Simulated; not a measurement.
# 1T-HfTe2 monolayer in a perpendicular field, part 2 of 4

What dipole does a perpendicular field induce in the 1T-HfTe2 monolayer? A positive field points along +c.

Plane-wave DFT, PBE-D3(BJ), built-in PAW (the session's first sound run).

So far. Step 2 (Relaxing the slab): The lattice constant a goes from 3.970 to 3.905 Å.

### 3. Atoms held, field 0

A sawtooth potential applies the field, turning back in the middle of the vacuum. With the dipole correction the typed value is the field outside the slab. The induced dipole is small, so the SCF threshold is tight.

The cell differs from the one that the last finished run ended in (c 38.593 → 21.589 Å).

File input.yaml:

```yaml
crystal:
  lattice:
    - [3.904733881, 0.0, 0.0]
    - [-1.9523669405, 3.3815987359, 0.0]
    - [0.0, 0.0, 21.5889182211]
  atoms:
    - { symbol: Te, position: [0.6666666667, 0.3333333333, 0.4168805453] }
    - { symbol: Hf, position: [0.0, 0.0, 0.5] }
    - { symbol: Te, position: [0.3333333333, 0.6666666667, 0.5831194547] }
kpoints:
  mp_grid: { grid: [12, 12, 1] }
  band_path:
    path: [[0, 0, 0], [0.5, 0, 0], [0.33333333, 0.33333333, 0], [0, 0, 0]]
    npoints: 16
hamiltonian:
  xc: pbe
  dispersion: d3bj
scf:
  occupations: { method: fermi_dirac, width: 0.02585 }
  convergence: { dr2_threshold: 1.0e-10 }
efield:
  axis: 3
  dipole_correction: true
  ramp_position: 0.97
  ramp_width: 0.06
  amplitude: 0
output:
  dos: { projected: true, e_range: [-6, 5] }
  bader: true
  write_potential: true
  write_density: true
  volumetric_format: npy
  elf: true
```

On the command line:

```
> dft run input.yaml --threads 4 --pin off --max-ram 6144MiB --backend cpu --events-out ev --progress --plain --runs-dir out
```

Numbers of over 12 decimals in the logs are rounded to 6 here.

Log:

```text
[...]
Crystal: 3 atoms, lattice volume = 285.065 Å³
Basis set: ecut = 420 eV, 5629 PW (Γ)
Bands: 35, of which v1, the nominal top of the filled ones, is band 29 counted from 1 (28 counted from 0)
Symmetry: 6 space group operations
k-points: 19 of 144 (time reversal used)
[...]
SCF iter   1: F=—  HF=-29684.632567 eV  |F-HF|=—  |Δ(HF+E_count)|=         —  Δρ=1.12e-3  dr2=1.53e-2  ethr=1.77e-3  p=0.000 e·Å  D=9.58e-14 V/Å  ΔV_dip=-0.00 eV  dr2_dipole=1.87e-8  V_vac-E_F(+/−)=4.51/4.51 eV  ⟨swp⟩=9.1  Hψ=2995  notcnv=0  defer=1
efield: sawtooth ramp at fractional position 0.9700 (set: `efield.ramp_position`, or a place that a band, a saddle search or an elastic batch's reference lends), width 0.0600; the density the first Hamiltonian is built on has a dipole p = 0.000 e·Å; the dipole correction subtracts the counter field D = 9.58e-14 V/Å, which shifts the + side's vacuum level by -0.00 eV against the − side's; the planar-averaged density in the ramp window peaks in size at 7.3e-6 e/Å³
[...]
SCF iter   2: F=—  HF=-29684.638737 eV  |F-HF|=—  |Δ(HF+E_count)|=   6.17e-3  Δρ=1.48e-3  dr2=4.12e-2  ethr=2.63e-5  p=0.000 e·Å  D=2.52e-5 V/Å  ΔV_dip=-0.00 eV  dr2_dipole=9.35e-8  V_vac-E_F(+/−)=4.84/4.84 eV  ⟨swp⟩=3.3  Hψ=1590  notcnv=0  defer=25
[...]
SCF iter   9: F=-29684.631471 eV  HF=-29684.631471 eV  |F-HF|=1.02e-10  |Δ(HF+E_count)|=   5.28e-9  Δρ=1.17e-7  dr2=5.81e-11  ethr=1.00e-12  p=0.000 e·Å  D=1.95e-8 V/Å  ΔV_dip=-0.00 eV  dr2_dipole=4.03e-14  V_vac-E_F(+/−)=4.68/4.68 eV  ⟨swp⟩=11.3  Hψ=2111  notcnv=0
SCF 1 converged in 9 iterations: F = -29684.631471 eV  dr2 = 5.81e-11
[...]
NSCF: frozen V_eff on 49 k-points
efield: sawtooth ramp at fractional position 0.9700 (kept from the solve that this one continues, or follows in the run), width 0.0600; the density the first Hamiltonian is built on has a dipole p = 0.000 e·Å; the dipole correction subtracts the counter field D = 1.95e-8 V/Å, which shifts the + side's vacuum level by -0.00 eV against the − side's; the planar-averaged density in the ramp window peaks in size at 4.9e-6 e/Å³
WARN: The output density's exchange-correlation potential varies sharply where the density is thin. Do not read a vacuum level from v_tot or v_xc, or from such a field of the output density. On a cell that repeats whose density bears no net charge and no dipole along the vacuum's axis use v_es (v_loc + v_h of the components); under efield.dipole_correction with no amplitude use v_es + v_field, which holds any externa [...]
SCF converged after 9 iterations
Free energy (F): -29684.631471 eV
[...]
Internal energy: -29684.629336 eV  (E = F + TS)
E sigma→0 (E₀):  -29684.630404 eV
Entropy (-TS):   -0.002134 eV (-0.711 meV/atom)
Fermi energy:    0.383061 eV
Dipole field:    D = -0.000000 V/Å  (p = -0.000000 e·Å, saw-weighted, corrected)
Work function:   Φ+ = 4.6835 eV   Φ− = 4.6835 eV
Levels:          The Fermi level and band energies are counted from a zero that moves with the ramp; work functions are not
[...]
--- Band table (eV; the first three rows and the last of 19) ---
  k-point 0: bands = [... 25 lower, -1.5611, -1.1789, 0.8538, 0.8538, 1.3111, 1.3704, 1.3704, 4.1899, ... 2 higher]
  k-point 1: bands = [... 25 lower, -1.5400, -0.9030, 0.0192, 0.4498, 1.2749, 1.7704, 1.7737, 4.0658, ... 2 higher]
  k-point 2: bands = [... 25 lower, -1.5019, -1.2054, -0.7070, -0.0464, 1.0704, 2.1276, 2.2393, 3.6216, ... 2 higher]
  k-point 18: bands = [... 25 lower, -3.3220, -2.2222, -1.8656, -1.8656, 2.0666, 2.4599, 2.4599, 4.2825, ... 2 higher]
--- Bader charges: 3 sites ---
  site symbol  charge [e]  shift [e]
     0     Te     -0.8326     0.0002
     1     Hf      1.6651     0.0004
     2     Te     -0.8326     0.0002
  estimated error of the sums over rays = 7.7e-4 e
```

Elapsed: 10 s, on 4 threads of Intel Xeon Platinum 8559C (Emerald Rapids), shared host; peak memory 0.77 GiB.

In the SCF lines HF is the Harris–Foulkes energy and dr2 the Hartree energy of the density residual, in eV; the loop may stop once dr2 is under the threshold and the program's other checks hold. Hψ counts applications of the Hamiltonian.

Numbers from this step:

```
energy at zero smearing   : -29684.6304 eV
work function, upper face : 4.683 eV
dipole along the normal   : -3.26e-7 e·Å
```

Running mean over a fixed 2.7 Å (it still follows the layers) of the planar mean; the ramp of the sawtooth is left out. Electron's electrostatic potential energy less the Fermi level against z:

```
z (Å)  electron's electrostatic potential energy less the Fermi level (eV)
    3                                                                 4.68
    4                                                                 4.68
    5                                                                 4.68
    6                                                                 4.61
    7                                                                 3.58
    8                                                                 1.75
    9                                                                -1.54
   10                                                                -4.73
   11                                                                -5.84
   12                                                                -3.77
   13                                                              -0.0509
   14                                                                 2.46
   15                                                                 4.32
   16                                                                 4.66
   17                                                                 4.68
   18                                                                 4.68
```

The density of states has structure finer than the step of the table below, so its rows give means over 0.2 eV, whole bins alone (the curve runs from -6 to 1.99 eV). Peaks (eV: height): -3.71: 30.2, -2.91: 9.50, -2.58: 10.2, -1.92: 11.9.

The density of states by energy, zero at the Fermi level; means over each step:

```
energy (eV)  density of states (states/eV a cell)
       -5.4                                     0
       -5.2                               0.00309
       -5.0                                 0.783
       -4.8                                  1.05
       -4.6                                  1.65
       -4.4                                  2.37
       -4.2                                  1.71
       -4.0                                  2.22
       -3.8                                  4.71
       -3.6                                  4.16
       -3.4                                  1.47
       -3.2                                  1.12
       -3.0                                  3.17
       -2.8                                  3.83
       -2.6                                  3.63
       -2.4                                  3.80
       -2.2                                  4.78
       -2.0                                  5.44
       -1.8                                  3.80
       -1.6                                  2.71
       -1.4                                  2.87
       -1.2                                  3.17
       -1.0                                  1.62
       -0.8                                 0.897
       -0.6                                 0.660
       -0.4                                 0.454
       -0.2                                 0.332
        0.0                                 0.684
        0.2                                  1.14
        0.4                                  1.28
        0.6                                  1.44
        0.8                                  2.51
        1.0                                  1.70
        1.2                                 0.996
        1.4                                  1.43
        1.6                                  2.33
        1.8                                  2.31
```

Projected DOS per atom over height of the atomic layer and energy from the Fermi level. Layers: Te Hf Te from below.

Ten even steps from '_' (0.00 states/eV) to '@' (1.65 states/eV), each cell a mean:
```
::@@::
..**..
__++__
..@@..
..++..
__::__
______
......
**..**
##::##
@@++@@
@@%%@@
##++##
##++##
::::::
@@--@@
------
======
::::::
______
______
______
```
Columns: height of the atomic layer (Å) from 9 to 12.6; rows upwards: energy from the Fermi level (eV) from -5.96 to 1.96.

The electronic bands at the labelled points (eV, zero at the Fermi level):

```
  point  band 26  band 27  band 28  band 29  band 30  band 31  band 32  band 33
      Γ    -1.94    -1.56     0.47     0.47     0.93     0.99     0.99     3.81
halfway    -2.68    -1.90    -1.22    -0.77     0.36     2.05     2.16     3.33
      M    -2.68    -2.16    -1.90    -0.97    -0.07     2.60     2.72     3.46
halfway    -2.69    -2.47    -2.27    -1.97     0.89     2.48     2.50     3.53
      K    -3.71    -2.61    -2.25    -2.25     1.68     2.08     2.08     3.90
halfway    -2.91    -2.01    -1.77    -1.14     1.04     1.50     2.54     3.19
      Γ    -1.94    -1.56     0.47     0.47     0.93     0.99     0.99     3.81
```

Valence density in the ca plane at fractional y = 0.000, with atoms of Hf within 0.2 Å of it. It is the smooth field of the valence electrons, not physical close to the nuclei.

Ten steps, logarithmic in the rise over the least value, from '0' (0 e/Å³) to '9' (27 e/Å³), each cell a mean:
```
00000000000000000000013799731000000000000000
00000000000000000000011466421000000000000000
00000000000000000001111122111110000000000000
00000000000000000011111100111111000000000000
00000000000000000011111100011111000000000000
00000000000000000011111100111111000000000000
00000000000000000011111111111111000000000000
00000000000000000000111233211100000000000000
00000000000000000000012588621000000000000000
00000000000000000000013799731000000000000000
```
Columns run along c (16.0 Å, from fractional 0.09 to 0.83 of the cell), rows up along a (3.9 Å). Atoms in or near the plane, at fractional coordinates: Hf at (0.50, 0.00).

ELF in the ca plane at fractional y = 0.000, with atoms of Hf within 0.2 Å of it. It is the smooth field of the valence electrons, not physical close to the nuclei.

Values, 6 rows by 16 columns, each cell a mean:
```
0.00 0.00 0.00 0.00 0.00 0.02 0.11 0.20 0.55 0.67 0.18 0.14 0.02 0.00 0.00 0.00
0.00 0.00 0.00 0.00 0.01 0.13 0.45 0.57 0.27 0.24 0.53 0.50 0.19 0.02 0.00 0.00
0.00 0.00 0.00 0.00 0.03 0.35 0.67 0.61 0.47 0.38 0.62 0.66 0.45 0.06 0.00 0.00
0.00 0.00 0.00 0.00 0.03 0.30 0.64 0.63 0.40 0.31 0.63 0.65 0.39 0.05 0.00 0.00
0.00 0.00 0.00 0.00 0.01 0.07 0.33 0.47 0.31 0.35 0.43 0.38 0.11 0.01 0.00 0.00
0.00 0.00 0.00 0.00 0.00 0.01 0.07 0.13 0.60 0.73 0.14 0.09 0.01 0.00 0.00 0.00
```
Columns run along c (16.0 Å, from fractional 0.09 to 0.83 of the cell), rows up along a (3.9 Å). Atoms in or near the plane, at fractional coordinates: Hf at (0.50, 0.00).

Electrostatic potential energy in the ca plane at fractional y = 0.000, with atoms of Hf within 0.2 Å of it. With pseudopotentials it is smooth inside the atoms' cores, unlike the true potential.

Values in eV, 6 rows by 16 columns, each cell a mean:
```
  5   5   5   5   5   5   4   0 -24 -28  -2   4   5   5   5   5
  5   5   5   5   5   5   3   0  -7 -10   0   2   5   5   5   5
  5   5   5   5   5   5   0  -4   1   1  -3  -1   4   5   5   5
  5   5   5   5   5   5   1  -3   0   0  -2   0   4   5   5   5
  5   5   5   5   5   5   4   1 -13 -16   0   3   5   5   5   5
  5   5   5   5   5   5   4   0 -26 -29  -3   4   5   5   5   5
```
Columns run along c (16.0 Å, from fractional 0.09 to 0.83 of the cell; values clipped at the 3rd and 97th percentile), rows up along a (3.9 Å). Atoms in or near the plane, at fractional coordinates: Hf at (0.50, 0.00).

The work function of the upper face is 4.68 eV.

### 4. Single point, field 0.03 V/Å

input.yaml: that of step 3 with these lines changed.

```diff
@@ -25,6 +25,4 @@
   ramp_width: 0.06
-  amplitude: 0
+  amplitude: 0.03
 output:
-  dos: { projected: true, e_range: [-6, 5] }
-  bader: true
   write_potential: true
@@ -32,2 +30 @@
   volumetric_format: npy
-  elf: true
```

Log:

```text
[...]
Crystal: 3 atoms, lattice volume = 285.065 Å³
Basis set: ecut = 420 eV, 5629 PW (Γ)
Bands: 35, of which v1, the nominal top of the filled ones, is band 29 counted from 1 (28 counted from 0)
Symmetry: 6 space group operations
k-points: 19 of 144 (time reversal used)
[...]
k-point 0: bands = [... 25 lower, -1.5612, -1.1789, 0.8538, 0.8538, 1.3110, 1.3703, 1.3703, 4.1842, ... 2 higher]
  k-point 1: bands = [... 25 lower, -1.5401, -0.9031, 0.0192, 0.4497, 1.2749, 1.7703, 1.7736, 4.0652, ... 2 higher]
  k-point 2: bands = [... 25 lower, -1.5019, -1.2054, -0.7071, -0.0464, 1.0704, 2.1275, 2.2393, 3.6214, ... 2 higher]
  k-point 18: bands = [... 25 lower, -3.3201, -2.2223, -1.8692, -1.8620, 2.0666, 2.4594, 2.4602, 4.2804, ... 2 higher]
[key lines of the parts left out:]
SCF converged after 11 iterations
Free energy (F): -29684.631672 eV
Fermi energy:    0.383019 eV
Dipole field:    D = 0.008505 V/Å  (p = 0.013398 e·Å, saw-weighted, corrected)
```

Run time: 5.7 s. Hardware: 4 threads; peak memory 0.69 GiB.

The dipole is 0.0134 e·Å.

### 5. Single point, field -0.03 V/Å

input.yaml: that of step 4 with these lines changed.

```diff
@@ -25,3 +25,3 @@
   ramp_width: 0.06
-  amplitude: 0.03
+  amplitude: -0.03
 output:
```

Log:

```text
[...]
Crystal: 3 atoms, lattice volume = 285.065 Å³
Basis set: ecut = 420 eV, 5629 PW (Γ)
Bands: 35, of which v1, the nominal top of the filled ones, is band 29 counted from 1 (28 counted from 0)
Symmetry: 6 space group operations
k-points: 19 of 144 (time reversal used)
[...]
k-point 0: bands = [... 25 lower, -1.5612, -1.1789, 0.8538, 0.8538, 1.3110, 1.3703, 1.3703, 4.1842, ... 2 higher]
  k-point 1: bands = [... 25 lower, -1.5401, -0.9031, 0.0192, 0.4497, 1.2749, 1.7703, 1.7736, 4.0652, ... 2 higher]
  k-point 2: bands = [... 25 lower, -1.5019, -1.2054, -0.7071, -0.0464, 1.0704, 2.1275, 2.2393, 3.6214, ... 2 higher]
  k-point 18: bands = [... 25 lower, -3.3201, -2.2223, -1.8692, -1.8620, 2.0666, 2.4594, 2.4602, 4.2804, ... 2 higher]
[key lines of the parts left out:]
SCF converged after 11 iterations
Free energy (F): -29684.631672 eV
Fermi energy:    0.383019 eV
Dipole field:    D = -0.008505 V/Å  (p = -0.013398 e·Å, saw-weighted, corrected)
```

Wall time 5.7 s (4 threads); peak memory 0.69 GiB.

The dipole is -0.0134 e·Å.

### 6. Single point, field 0.15 V/Å

input.yaml: that of step 5 with these lines changed.

```diff
@@ -25,3 +25,3 @@
   ramp_width: 0.06
-  amplitude: -0.03
+  amplitude: 0.15
 output:
```

Log:

```text
[...]
Crystal: 3 atoms, lattice volume = 285.065 Å³
Basis set: ecut = 420 eV, 5629 PW (Γ)
Bands: 35, of which v1, the nominal top of the filled ones, is band 29 counted from 1 (28 counted from 0)
Symmetry: 6 space group operations
k-points: 19 of 144 (time reversal used)
[...]
k-point 0: bands = [... 25 lower, -1.5624, -1.1803, 0.8526, 0.8526, 1.3096, 1.3692, 1.3692, 4.0524, ... 2 higher]
  k-point 1: bands = [... 25 lower, -1.5413, -0.9045, 0.0181, 0.4486, 1.2736, 1.7692, 1.7720, 4.0426, ... 2 higher]
  k-point 2: bands = [... 25 lower, -1.5031, -1.2065, -0.7084, -0.0476, 1.0692, 2.1255, 2.2381, 3.6157, ... 2 higher]
  k-point 18: bands = [... 25 lower, -3.3136, -2.2233, -1.8848, -1.8487, 2.0654, 2.4565, 2.4606, 4.2708, ... 2 higher]
[key lines of the parts left out:]
SCF converged after 11 iterations
Free energy (F): -29684.636494 eV
Fermi energy:    0.381899 eV
Dipole field:    D = 0.042524 V/Å  (p = 0.066990 e·Å, saw-weighted, corrected)
```

Elapsed: 5.7 s, on 4 threads; peak memory 0.72 GiB; 22 s of CPU time.

The dipole is 0.0670 e·Å.

### 7. Single point, field 0.25 V/Å

input.yaml: that of step 6 with these lines changed.

```diff
@@ -25,3 +25,3 @@
   ramp_width: 0.06
-  amplitude: 0.15
+  amplitude: 0.25
 output:
```

Log:

```text
[...]
Crystal: 3 atoms, lattice volume = 285.065 Å³
Basis set: ecut = 420 eV, 5629 PW (Γ)
Bands: 35, of which v1, the nominal top of the filled ones, is band 29 counted from 1 (28 counted from 0)
Symmetry: 6 space group operations
k-points: 19 of 144 (time reversal used)
[...]
k-point 0: bands = [... 25 lower, -1.5646, -1.1829, 0.8504, 0.8504, 1.3068, 1.3670, 1.3670, 3.8241, ... 2 higher]
  k-point 1: bands = [... 25 lower, -1.5435, -0.9071, 0.0159, 0.4464, 1.2712, 1.7670, 1.7690, 3.9149, ... 2 higher]
  k-point 2: bands = [... 25 lower, -1.5054, -1.2087, -0.7108, -0.0497, 1.0670, 2.1215, 2.2360, 3.6027, ... 2 higher]
  k-point 18: bands = [... 25 lower, -3.3093, -2.2253, -1.8990, -1.8388, 2.0633, 2.4528, 2.4597, 4.2614, ... 2 higher]
[key lines of the parts left out:]
SCF converged after 11 iterations
Free energy (F): -29684.645427 eV
Fermi energy:    0.379816 eV
Dipole field:    D = 0.070890 V/Å  (p = 0.111678 e·Å, saw-weighted, corrected)
```

It took 5.8 s on 4 threads; peak memory 0.72 GiB.

The dipole is 0.112 e·Å.

### 8. Single point, field -0.25 V/Å

input.yaml: that of step 7 with these lines changed.

```diff
@@ -25,4 +25,6 @@
   ramp_width: 0.06
-  amplitude: 0.25
+  amplitude: -0.25
 output:
+  dos: { projected: true, e_range: [-6, 5] }
+  bader: true
   write_potential: true
@@ -30 +32,2 @@
   volumetric_format: npy
+  elf: true
```

Log:

```text
[...]
Crystal: 3 atoms, lattice volume = 285.065 Å³
Basis set: ecut = 420 eV, 5629 PW (Γ)
Bands: 35, of which v1, the nominal top of the filled ones, is band 29 counted from 1 (28 counted from 0)
Symmetry: 6 space group operations
k-points: 19 of 144 (time reversal used)
[...]
k-point 2: bands = [... 25 lower, -1.5054, -1.2087, -0.7108, -0.0497, 1.0670, 2.1215, 2.2360, 3.6027, ... 2 higher]
  k-point 18: bands = [... 25 lower, -3.3093, -2.2253, -1.8990, -1.8388, 2.0633, 2.4528, 2.4597, 4.2614, ... 2 higher]
--- Bader charges: 3 sites ---
  site symbol  charge [e]  shift [e]
     0     Te     -0.8175     0.0002
     1     Hf      1.6650     0.0004
     2     Te     -0.8475     0.0002
  estimated error of the sums over rays = 7.4e-4 e
[key lines of the parts left out:]
SCF converged after 11 iterations
Free energy (F): -29684.645427 eV
Fermi energy:    0.379816 eV
Dipole field:    D = -0.070890 V/Å  (p = -0.111678 e·Å, saw-weighted, corrected)
```

Run time: 11 s. Hardware: 4 threads; peak memory 0.78 GiB; 43 s of CPU time.

The dipole is -0.112 e·Å.

(Continued in part 3 of 4.)

[Logs are printed without paths, hosts, clocks, repeated set-up lines and the standing remarks that a program may print on its own settings, such as how far it seeks lower states.]

[Hosts, paths, dates, database ids (printed as entryN), source tags and the programs' standing remarks are cut or masked in the printed files.]

[Maps of the electrostatic potential energy from the program leave out the sawtooth potential of an applied field or a dipole correction, so their vacuum need not be flat; planar profiles and work functions include it.]

[The density of states shown here was stored with 400 of the rows of the run's finer table, so its peaks can read low, often by over a quarter, or be missed, and its means over a window can be off by a tenth or more.]
